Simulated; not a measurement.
Rows from a G0W0 calculation on AlGaP2 (zincblende [001] superlattice) (G0W0 on LDA, plane waves, PAW; 4×4×1 mesh, 359 empty bands, screening to 48 eV), in eV. Spin-orbit coupling is left out.

| row | k | band | start | Σx | Σc at the solution | Vxc |
| --- | --- | --- | --- | --- | --- | --- |
| A | Γ | c1 | 7.369 | -5.504 | -3.603 | -9.636 |
| B | Γ | c3 | 7.767 | -7.155 | -3.608 | -11.344 |
| C | Γ | c4 | 7.907 | -6.666 | -3.668 | -10.974 |
| D | Γ | v3 | 6.200 | -16.633 | 1.498 | -15.253 |
| E | Γ | c2 | 7.589 | -6.156 | -3.621 | -10.341 |
| F | Γ | v1 | 6.239 | -17.089 | 1.736 | -15.438 |

Q: Give the quasiparticle energies and the shift of each level.

The quasiparticle equation reads E = start + Σx + Σc(E) − Vxc.

```
row  E (eV)  shift (eV)
  A   7.898      +0.529
  B   8.347      +0.580
  C   8.547      +0.640
  D   6.317      +0.118
  E   8.152      +0.563
  F   6.324      +0.085
```

Limits: not at the basis limit; no spin-orbit coupling; coarse k mesh.

Run time: 25 s on 1 × NVIDIA H100 80GB HBM3 (shared by up to 6 runs) with 3 threads of AMD EPYC 7R13 (Zen 3), shared host (G0W0, LDA, AlGaP2, 24 atoms, k-mesh 4×4×1, cutoff 420 eV, 359 empty bands, screening cutoff 48 eV, contour deformation).

[Paths, hosts, dates, memory and timing lines, banners, echoed tables and standing remarks are left out of the program output.]

[Logs are printed without paths, hosts, clocks, repeated set-up lines and the standing remarks that a program may print on its own settings, such as how far it seeks lower states.]

[Runs of the session that timed out or met a known fault of the program may be left out.]

[Cells called generated may have been cut or substituted from an entry of the Crystallography Open Database or the Materials Project.]

[Hosts, paths, dates, database ids (printed as entryN), source tags and the programs' standing remarks are cut or masked in the printed files.]
